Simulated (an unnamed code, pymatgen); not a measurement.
# Indexing a powder pattern

A single-phase powder gives the lines below with Co Kα (mean) X-rays, λ = 1.79026 Å. Its formula is SrGa3. Its calculated density is 5.59 g/cm³.

Calculated pattern (pymatgen): kinematic powder X-ray diffraction, neutral independent atoms without anomalous dispersion, Lorentz-polarisation factor of an unpolarised beam without monochromator, isotropic B of 1.06 Å² (Sr) and 0.79 Å² (Ga). Listed are lines of intensity 1 or more between 0° and 120°.

```
 2θ (°)   d (Å)      I
 41.998  2.4979  100.0
 60.900  1.7663   15.7
 76.733  1.4422   30.2
 91.567  1.2489    9.6
106.510  1.1171   15.6
```

Find the lattice, the cell and the symmetry.

Take 1/d² = (2 sin θ/λ)² for each line. The values are whole multiples N of one number, 0.020034 Å⁻², so the metric is cubic with N = h² + k² + l².

| 2θ (°) | 1/d² (Å⁻²) | N | hkl | a = d√N (Å) |
| --- | --- | --- | --- | --- |
| 41.998 | 0.16027 | 8 | 220 | 7.0652 |
| 60.900 | 0.32054 | 16 | 400 | 7.0651 |
| 76.733 | 0.48081 | 24 | 422 | 7.0651 |
| 91.567 | 0.64108 | 32 | 440 | 7.0651 |
| 106.510 | 0.80135 | 40 | 620 | 7.0651 |

Cell: a = 7.0651 Å; volume 352.7 Å³.

A caution: the listed lines alone also index on a primitive cell 4 times smaller. The lines that need the cell above are too weak to be listed or lie outside the range, so it follows only from the chemistry or from better data.

In the true cell: All indices obey h, k, l all odd or all even, so the lattice is face-centred (F). The space group sets no further condition on zones or rows. Absences alone leave F23, Fm-3, F432, F-43m and Fm-3m; intensities must choose among them. The listed lines don't settle it: they also obey conditions that the true group lacks (for one, 0kl: k+l=4n; hhl: l=2n), since the lines that break them are weak, overlapped or out of range. Groups such as Fd-3c, F-43c, Fm-3c, Fd-3, Fd-3m, F4_132, Ia-3d and I-43d, each with conditions of its own, can't be excluded from this list.

Z = ρV/(1.6605 M) = 5.59 × 352.7/(1.6605 × 296.79) = 4.00, so Z = 4.

Structure used (SrGa3, Fm-3m (no. 225)):

```
site  atom    x    y    z
  4a    Sr    0    0    0
  4b    Ga  1/2    0    0
  8c    Ga  1/4  1/4  3/4
```

A made-up structure: cell and coordinates come from a PBEsol relaxation of a made-up starting structure.

Measured cost of the runs behind these results (SrGa3), all on 4 threads of Arm Neoverse V1, shared host:

| program | run | level | atoms | k-mesh | cutoff | wall time |
| --- | --- | --- | --- | --- | --- | --- |
| pymatgen | X-ray powder pattern | – | – | – | – | 1.9 s |
| unnamed code | cell relaxation | PBEsol | 4 | 6×6×6 | 420 eV | 4.5 s |

[Logs are printed without paths, hosts, clocks, repeated set-up lines and the standing remarks that a program may print on its own settings, such as how far it seeks lower states.]

[A formula made up here can match a known compound.]
